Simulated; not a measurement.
## RbMnF3 (cubic perovskite) (Pm-3m): how robust is the cRPA U?

What does U in RbMnF3 (cubic perovskite) (Pm-3m) depend on besides the window?

Calculated with an electronic-structure code; constrained RPA on LDA, plane waves, PAW.

**1. Starting point**

It takes space group Pm-3m (No. 221, cubic). Conventional cell: a = 3.928 Å, b = 3.928 Å, c = 3.928 Å, α = 90.00°, β = 90.00°, γ = 90.00°. Nearest to Rb lie 12 F at 2.78 Å. Nearest to Mn lie 6 F at 1.96 Å. Nearest to F lie 2 Mn at 1.96 Å and 4 Rb at 2.78 Å. Farther neighbours and most contacts between anions are not listed.

Structure file:

```cif
data_structure
_symmetry_space_group_name_H-M 'P 1'
_symmetry_Int_Tables_number 1
_cell_length_a 3.9281
_cell_length_b 3.9281
_cell_length_c 3.9281
_cell_angle_alpha 90.000
_cell_angle_beta 90.000
_cell_angle_gamma 90.000
_cell_volume 60.61
loop_
_atom_site_label
_atom_site_type_symbol
_atom_site_fract_x
_atom_site_fract_y
_atom_site_fract_z
_atom_site_occupancy
Rb1 Rb 0.00000 0.00000 0.00000 1
Mn2 Mn 0.50000 0.50000 0.50000 1
F3 F 0.50000 0.50000 0.00000 1
F4 F 0.50000 0.00000 0.50000 1
F5 F 0.00000 0.50000 0.50000 1
```

The structure was relaxed with LDA. The structure type comes from a generator and need not be one that this composition takes. The structure was generated from a model, not taken from a measurement. The runs that relaxed it are not among those shown. The program's search for lower electronic states was switched off, so nothing shows that the state found is the lowest. The default PAW set here is soft_2. Its files were made with PBE.

**2. Base: Mn d, bands v3 to c2, 4×4×4 mesh, medium accuracy**

Constrained RPA screens the interaction with every transition except those inside the target bands, which a later many-body model would treat itself.

Contents of input.yaml:

```yaml
crystal:
  lattice:
    - [0.0, -3.92807986, 0.0]
    - [0.0, 0.0, 3.92807986]
    - [-3.92807986, 0.0, 0.0]
  atoms:
    - { symbol: Rb, position: [0.0, 0.0, 0.0] }
    - { symbol: Mn, position: [0.5, 0.5, 0.5] }
    - { symbol: F, position: [0.5, 0.5, 0.0] }
    - { symbol: F, position: [0.5, 0.0, 0.5] }
    - { symbol: F, position: [0.0, 0.5, 0.5] }
kpoints:
  mp_grid: { grid: [6, 6, 6] }
hamiltonian:
  xc: lda
scf:
  occupations: { method: gaussian, width: 0.08 }
  n_extra_bands: 19
  max_iter: 150
  lower_state_search: "off"
output:
  crpa:
    kmesh: [4, 4, 4]
    target_bands: [v3, c2]
    projections: [{ species: Mn, l: d, shell: 3 }]
  local_orbitals:
    kmesh: [8, 8, 8]
    orbitals: [{ species: Mn, l: d, shell: 3 }]
    window: { bands: [v3, c2] }
    seedname: lo
```

Run with:

```sh
dft run input.yaml --threads 4 --pin off --max-ram 9216MiB --backend cpu --events-out ev --progress --plain --runs-dir out
```

Numbers of over 12 decimals in the logs are rounded to 6 here.

Log:

```text
scf.n_extra_bands = 19 over 23 filled bands (N_el = 45.0): the run solves 42 bands
Engine: dft, aarch64-unknown-linux-gnu
Pseudopotentials: kind: paw
Pseudopotential: Rb, paw, valence charge 9, recommended cutoff 420 eV (normal), Rb.paw
Pseudopotential: Mn, paw, valence charge 15, recommended cutoff 420 eV (normal), Mn.paw
Pseudopotential: F, paw, valence charge 7, recommended cutoff 420 eV (normal), F.paw
Functional definition: SPW92
  exchange = slater_x
  correlation = pw_c
Crystal: 5 atoms, lattice volume = 60.610 Å³
Basis set: ecut = 420 eV, 1213 PW (Γ)
Bands: 42, of which v1, the nominal top of the filled ones, is band 23 counted from 1 (22 counted from 0)
Symmetry: 48 space group operations
Space group: Pm-3m (ITA 221), of the structure as read, at distance tolerance 3.9e-5 Å
k-points: 20 of 216
Non-local potential: Rb, projectors of the file, l = 0: 3, l = 1: 2, l = 2: 2
Non-local potential: Mn, projectors of the file, l = 0: 3, l = 1: 2, l = 2: 3, l = 3: 1
Non-local potential: F, projectors of the file, l = 0: 2, l = 1: 2, l = 2: 1
PAW form: soft (Blöchl's): semilocal exchange-correlation on the pseudo side does not see the compensation charge
PAW frozen core: Rb, regenerated for the run's functional, and the local potential with it (the file was generated under x = pbe(κ = 0.804, μ = 0.219515), c = pbe(β = 0.066725))
PAW frozen core: Mn, regenerated for the run's functional, and the local potential with it (the file was generated under x = pbe(κ = 0.804, μ = 0.219515), c = pbe(β = 0.066725))
PAW frozen core: F, regenerated for the run's functional, and the local potential with it (the file was generated under x = pbe(κ = 0.804, μ = 0.219515), c = pbe(β = 0.066725))
PAW one-centre angular grid: Rb, 110 points (default); XC on 64 Gauss nodes
PAW one-centre angular grid: Mn, 590 points (default); XC on 64 Gauss nodes
PAW one-centre angular grid: F, 110 points (default); XC on 64 Gauss nodes
Initial density: superposition of atomic densities (neutral atoms: chi_scale 0, normalization atom), corrected by the library's trained network
Initial wavefunctions: pseudopotential atomic-orbital guess
Functional: x = slater, c = lda
SCF iter   1: F=—  HF=-9395.282877 eV  |F-HF|=—  |Δ(HF+E_count)|=         —  Δρ=2.30e-2  dr2=1.98e-1  ethr=1.77e-3  ⟨swp⟩=6.0  Hψ=3854  notcnv=0  defer=147
preconditioner: auto → LDOS  [metal: Δε(μ)=0.012 eV  Ē_g=21.711 eV  σ=0.080 eV  W_gap=0.08  n_scr=18 (ndim 8)  ℏωp=29.0 eV  f_vac=0.024  D(μ)=6.93/eV (n_scr^D=92)  β→1.0]
SCF iter   2: F=—  HF=-9395.256709 eV  |F-HF|=—  |Δ(HF+E_count)|=   2.62e-2  Δρ=1.81e-2  dr2=9.47e-2  ethr=4.39e-4  ⟨swp⟩=2.1  Hψ=1523  notcnv=0  defer=233
[...]
NSCF: frozen V_eff on 38 k-points
NSCF: frozen V_eff on 10 k-points
[...]
cRPA screening: q 1/64
cRPA screening: q 2/64
cRPA screening: q 8/64 (q-point 3)
cRPA screening: q 11/64 (q-point 6)
cRPA screening: q 23/64 (q-point 7)
cRPA screening: q 35/64 (q-point 11)
cRPA screening: q 38/64 (q-point 22)
cRPA screening: q 46/64 (q-point 23)
cRPA screening: q 58/64 (q-point 27)
cRPA screening: q 64/64 (q-point 43)
SCF converged after 7 iterations
Free energy (F): -9395.222991 eV
Harris-Foulkes:  -9395.222991 eV  (|F-HF|=1.49e-8)
Internal energy: -9395.201007 eV  (E = F + TS)
E sigma→0 (E₀):  -9395.211999 eV
Entropy (-TS):   -0.021984 eV (-4.397 meV/atom)
Fermi energy:    10.622868 eV
--- Per-component energies (eV) ---
  E_band       = -371.867764
  E_kinetic    = 1119.870354
  E_local      = -4549.148329  (includes V_loc(G=0)·N_el)
  E_nonlocal   = 657.350997
  E_hartree    = 1765.114311
  E_xc         = -476.813044
  E_vxc        = -585.689647  (∫ρ·V_xc dr)
  E_paw        = -4331.598242  (= ΣΔE_a)
  E_vpaw       = -544.484364  (= ΣTr[D̂ρ^β])
  E_aug_tail   = 0.006034  (compensation charges beyond the density's cutoff)
  E_ewald      = -3580.978056
  E_core_change = 0.994967  (= ΣΔE_core)
  E_smearing   = -0.021984  (= −TS)
  E_closure    = 0.000000  (closes the sum)
  Σ components = -9395.222991   (vs F -9395.222991, Δ=0.00e0)
--- Band table (eV; the first three rows and the last of 20) ---
  k-point 0: bands = [... 19 lower, 4.7169, 9.6241, 9.6241, 9.6241, 10.5280, 10.5280, 13.1593, 14.9764, ... 15 higher]
  k-point 1: bands = [... 19 lower, 4.6153, 9.6402, 9.8308, 9.8308, 10.5317, 10.8825, 13.7124, 15.2700, ... 15 higher]
  k-point 2: bands = [... 19 lower, 4.3868, 9.6728, 10.2296, 10.2296, 10.5381, 11.4374, 14.9412, 15.9007, ... 15 higher]
  k-point 19: bands = [... 19 lower, 4.8590, 10.8959, 10.8959, 10.8959, 12.8465, 12.8465, 15.7028, 15.7028, ... 15 higher]
--- cRPA (band scheme, projected local orbitals): target bands 21..25 (1-based), 5 Wannier function(s), 4×4×4 mesh, 50 bands' worth read of 55 solved, ecut_chi 136.0 eV, v(q+G=0) probe_charge, pair densities all_electron ---
  bands read: the sum over 50 bands ends inside a degenerate multiplet in 1 slot, whose members it reads at an even weight; the widest, k=42: bands 49 to 51 (counted from 1) at 2/3 each
  χ-basis size per q: N_G = 203..228
  window electrons = 5.0000, filled by tetrahedron_uncorrected; constrained ε̄⁻¹(q = 0, 0) head = 0.362437; min gauge Gram eig = 0.7405
  Kanamori averages over each shell's own Wannier functions (sites counted from 0, functions from 1):
    Site 1, 3D, 5 of 5 d orbitals (Wannier functions 1, 2, 3, 4, 5; wannier90's mr 1, 2, 3, 4, 5):
      screened: U = 6.8457 eV, U' = 5.7197 eV, J = 0.5711 eV
      screened d-shell averages: U_bar = F0 = 5.9449 eV, J_bar = 0.7963 eV
      screened, to within: U = 1.7e-2 eV, U' = 1.7e-2 eV, J = 1.1e-3 eV
      screened d-shell averages, to within: U_bar = 1.5e-2 eV, J_bar = 1.4e-3 eV
      bare: V = 20.5232 eV, V' = 19.0969 eV, J = 0.6947 eV
      bare d-shell averages: V_bar = F0 = 19.3822 eV, J_bar = 0.9800 eV
  Hermiticity witness max|P − P†| over intra, direct and exchange elements: 1.07e-14 eV (screened), 3.55e-15 eV (bare)
  Reality witness max|Im| over intra, direct and exchange elements: 6.89e-18 eV (screened), 2.09e-17 eV (bare)
```

Elapsed: 57 s, on 4 threads of Arm Neoverse V2, shared host; peak memory 0.58 GiB; 3.5 min of CPU time.

Reading the cycles: dr2 is the Hartree energy of the density residual (eV), the measure of convergence; HF is the Harris–Foulkes estimate of the energy, which meets the free energy F at convergence.

Numbers from this step:

- U: 6.846 eV
- U prime (inter-orbital): 5.720 eV
- J: 0.5711 eV
- bare V: 20.52 eV
- bare J: 0.6947 eV
- stated bound on U: 0.01618 eV
- U over bare V: 0.3336
- electrons in the window: 5.000
- head of the constrained inverse dielectric matrix: 0.3624
- least eigenvalue of the projection's overlap: 0.7405
- target functions: 5
- bands in the sums: 50
- r.m.s. miss of the model bands: 3.43e-5 eV
- width of the target bands: 3.223 eV
- weight of the projected orbitals in the window: 0.8866

On the Mn d shell, screening brings the on-site interaction from 20.5 eV down to U = 6.85 eV.

**3. Changed: 6×6×6 mesh**

input.yaml: that of step 2 with these lines changed.

```diff
@@ -22,9 +22,4 @@
   crpa:
-    kmesh: [4, 4, 4]
+    kmesh: [6, 6, 6]
     target_bands: [v3, c2]
     projections: [{ species: Mn, l: d, shell: 3 }]
-  local_orbitals:
-    kmesh: [8, 8, 8]
-    orbitals: [{ species: Mn, l: d, shell: 3 }]
-    window: { bands: [v3, c2] }
-    seedname: lo
```

Log:

```text
[...]
Crystal: 5 atoms, lattice volume = 60.610 Å³
Basis set: ecut = 420 eV, 1213 PW (Γ)
Bands: 42, of which v1, the nominal top of the filled ones, is band 23 counted from 1 (22 counted from 0)
Symmetry: 48 space group operations
[...]
k-points: 20 of 216
[...]
SCF iter   1: F=—  HF=-9395.282877 eV  |F-HF|=—  |Δ(HF+E_count)|=         —  Δρ=2.30e-2  dr2=1.98e-1  ethr=1.77e-3  ⟨swp⟩=6.0  Hψ=3854  notcnv=0  defer=147
[...]
SCF iter   7: F=-9395.222991 eV  HF=-9395.222991 eV  |F-HF|=1.49e-8  |Δ(HF+E_count)|=   4.61e-6  Δρ=1.62e-5  dr2=8.48e-8  ethr=2.22e-10  ⟨swp⟩=10.0  Hψ=5004  notcnv=0
SCF 1 converged in 7 iterations: F = -9395.222991 eV  dr2 = 8.48e-8
[...]
NSCF: frozen V_eff on 20 k-points
[...]
cRPA screening: q 1/216
cRPA screening: q 2/216
cRPA screening: q 8/216 (q-point 3)
cRPA screening: q 14/216 (q-point 4)
cRPA screening: q 17/216 (q-point 8)
[...]
E sigma→0 (E₀):  -9395.211999 eV
Entropy (-TS):   -0.021984 eV (-4.397 meV/atom)
Fermi energy:    10.622868 eV
[...]
--- Band table (eV; the first three rows and the last of 20) ---
  k-point 0: bands = [... 19 lower, 4.7169, 9.6241, 9.6241, 9.6241, 10.5280, 10.5280, 13.1593, 14.9764, ... 15 higher]
  k-point 1: bands = [... 19 lower, 4.6153, 9.6402, 9.8308, 9.8308, 10.5317, 10.8825, 13.7124, 15.2700, ... 15 higher]
  k-point 2: bands = [... 19 lower, 4.3868, 9.6728, 10.2296, 10.2296, 10.5381, 11.4374, 14.9412, 15.9007, ... 15 higher]
  k-point 19: bands = [... 19 lower, 4.8590, 10.8959, 10.8959, 10.8959, 12.8465, 12.8465, 15.7028, 15.7028, ... 15 higher]
[...]
χ-basis size per q: N_G = 203..228
[...]
screened: U = 6.8458 eV, U' = 5.7197 eV, J = 0.5710 eV
      screened d-shell averages: U_bar = F0 = 5.9450 eV, J_bar = 0.7962 eV
      screened, to within: U = 1.7e-2 eV, U' = 1.7e-2 eV, J = 9.4e-4 eV
      screened d-shell averages, to within: U_bar = 1.5e-2 eV, J_bar = 1.3e-3 eV
      bare: V = 20.5094 eV, V' = 19.0834 eV, J = 0.6946 eV
      bare d-shell averages: V_bar = F0 = 19.3686 eV, J_bar = 0.9798 eV
[...]
[key lines of the parts left out:]
SCF converged after 7 iterations
Free energy (F): -9395.222991 eV
```

Run time: 5.6 min. Hardware: 4 threads; peak memory 0.78 GiB.

This step gave:

| Property | Result |
| --- | --- |
| U | 6.846 eV |
| U prime (inter-orbital) | 5.720 eV |
| J | 0.5710 eV |
| bare V | 20.51 eV |
| bare J | 0.6946 eV |
| stated bound on U | 0.01605 eV |
| U over bare V | 0.3338 |
| electrons in the window | 5.000 |
| head of the constrained inverse dielectric matrix | 0.3636 |
| least eigenvalue of the projection's overlap | 0.7405 |
| target functions | 5 |
| bands in the sums | 50 |
| width of the target bands | 3.223 eV |
| weight of the projected orbitals in the window | 0.8866 |

On the Mn d shell, screening brings the on-site interaction from 20.5 eV down to U = 6.85 eV.

**4. Changed: 2×2×2 mesh**

input.yaml: that of step 3 with these lines changed.

```diff
@@ -22,3 +22,3 @@
   crpa:
-    kmesh: [6, 6, 6]
+    kmesh: [2, 2, 2]
     target_bands: [v3, c2]
```

Log:

```text
[...]
Crystal: 5 atoms, lattice volume = 60.610 Å³
Basis set: ecut = 420 eV, 1213 PW (Γ)
Bands: 42, of which v1, the nominal top of the filled ones, is band 23 counted from 1 (22 counted from 0)
Symmetry: 48 space group operations
[...]
k-points: 20 of 216
[...]
χ-basis size per q: N_G = 203..228
[...]
screened: U = 7.2573 eV, U' = 6.1112 eV, J = 0.5771 eV
      screened d-shell averages: U_bar = F0 = 6.3404 eV, J_bar = 0.8063 eV
      screened, to within: U = 1.2e-2 eV, U' = 1.2e-2 eV, J = 8.8e-4 eV
      screened d-shell averages, to within: U_bar = 1.1e-2 eV, J_bar = 1.3e-3 eV
      bare: V = 20.7794 eV, V' = 19.3408 eV, J = 0.7017 eV
      bare d-shell averages: V_bar = F0 = 19.6285 eV, J_bar = 0.9894 eV
[...]
[key lines of the parts left out:]
SCF converged after 7 iterations
Free energy (F): -9395.222991 eV
Fermi energy:    10.622868 eV
```

Run time: 8.8 s. Hardware: 4 threads; peak memory 0.5 GiB; 30 s of CPU time.

This step gave:

```yaml
u: 7.257 eV
u_prime_inter_orbital: 6.111 eV
j: 0.5771 eV
bare_v: 20.78 eV
bare_j: 0.7017 eV
stated_bound_on_u: 0.01187 eV
u_over_bare_v: 0.3493
electrons_in_the_window: 5.000
head_of_the_constrained_inverse_dielectric_matrix: 0.3466
least_eigenvalue_of_the_projection_s_overlap: 0.7405
target_functions: 5
bands_in_the_sums: 50
width_of_the_target_bands: 3.223 eV
weight_of_the_projected_orbitals_in_the_window: 0.8866
```

On the Mn d shell, screening brings the on-site interaction from 20.8 eV down to U = 7.26 eV.

**5. Changed: sums over states**

input.yaml: that of step 4 with these lines changed.

```diff
@@ -22,4 +22,7 @@
   crpa:
-    kmesh: [2, 2, 2]
+    kmesh: [4, 4, 4]
     target_bands: [v3, c2]
     projections: [{ species: Mn, l: d, shell: 3 }]
+    accuracy: sum_over_states
+    n_empty_bands: 23
+    ecut_chi: 136
```

Log:

```text
[...]
Crystal: 5 atoms, lattice volume = 60.610 Å³
Basis set: ecut = 420 eV, 1213 PW (Γ)
Bands: 42, of which v1, the nominal top of the filled ones, is band 23 counted from 1 (22 counted from 0)
Symmetry: 48 space group operations
[...]
k-points: 20 of 216
[...]
χ-basis size per q: N_G = 203..228
[...]
U and J over all bands: no bound (output.crpa.accuracy: sum_over_states); those below are of the sums over the bands read on the sphere of ecut_chi, with what the atoms add
[...]
screened: U = 7.3171 eV, U' = 6.0730 eV, J = 0.6106 eV
      screened d-shell averages: U_bar = F0 = 6.3218 eV, J_bar = 0.8594 eV
      bare: V = 20.5232 eV, V' = 19.0969 eV, J = 0.6947 eV
      bare d-shell averages: V_bar = F0 = 19.3822 eV, J_bar = 0.9800 eV
[...]
[key lines of the parts left out:]
SCF converged after 7 iterations
Free energy (F): -9395.222991 eV
Fermi energy:    10.622868 eV
```

It took 5.2 s on 4 threads; peak memory 0.5 GiB.

This variant gives U = 7.32 eV against 6.85 eV. It is a finite sum over empty states with no bound on its error and stays out of the table below.

(Part 1 of 2 ends here.)

[Paths, hosts, dates, memory and timing lines, banners, echoed tables and standing remarks are left out of the program output.]

[Logs are printed without paths, hosts, clocks, repeated set-up lines and the standing remarks that a program may print on its own settings, such as how far it seeks lower states.]

[Runs of the session that timed out or met a known fault of the program may be left out.]

[Hosts, paths, dates, database ids (printed as entryN), source tags and the programs' standing remarks are cut or masked in the printed files.]
